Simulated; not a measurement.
Records of electronic-structure calculations.

```xyz
3
Lattice="0.000 3.108 3.108 3.108 0.000 3.108 3.108 3.108 0.000" Properties=species:S:1:pos:R:3 pbc="T T T" subject="Lattice dynamics of Au2S (model cell, started as antifluorite)" method="DFT PBE, scalar-relativistic, plane waves, PAW" program="unnamed code" settings_of_one_run="cutoff 420 eV, 12×12×12 k-mesh, 4×4×4 q-mesh, Methfessel-Paxton occupations, smearing width 0.15 eV" cost="2 runs, 16 min in all on 4 threads of Arm Neoverse V1, shared host (the runs of this entry)" notes="The structure was built from a prototype and need not be the compound’s stable phase. The program’s warnings: phonon interpolation lacks quadrupole term and vibrations at or below zero. With no gap, or one that is small against the smearing, the frequencies hang on the k mesh and the smearing, most of all near Kohn anomalies. Spin-orbit coupling is left out, which can matter for the heavy elements here. The starting cell was built on a prototype and not taken from a measurement, so the phase need not exist. These are harmonic frequencies at zero temperature: anharmonic shifts, linewidths and thermal expansion are left out." space_group_within_0p01_a="Fm-3m" volume_per_atom="20.0 Å³" electronic_character="no gap on this mesh" highest_optical_mode_at_the_zone_centre_no_lo_to_term="24.3 cm⁻¹" lowest_optical_zone_centre_mode="-224 cm⁻¹" lowest_mode_on_the_q_mesh_acoustic_modes_at_gamma_apart="-224 cm⁻¹" highest_frequency_on_the_path_or_at_a_solved_wavevector="195 cm⁻¹" imaginary_modes_on_the_4x4x4_q_mesh="yes"
S     0.000    0.000    0.000
Au    1.554    1.554    1.554
Au    4.663    4.663    4.663
```

[Logs are printed without paths, hosts, clocks, repeated set-up lines and the standing remarks that a program may print on its own settings, such as how far it seeks lower states.]

[Hosts, paths, dates, database ids (printed as entryN), source tags and the programs' standing remarks are cut or masked in the printed files.]
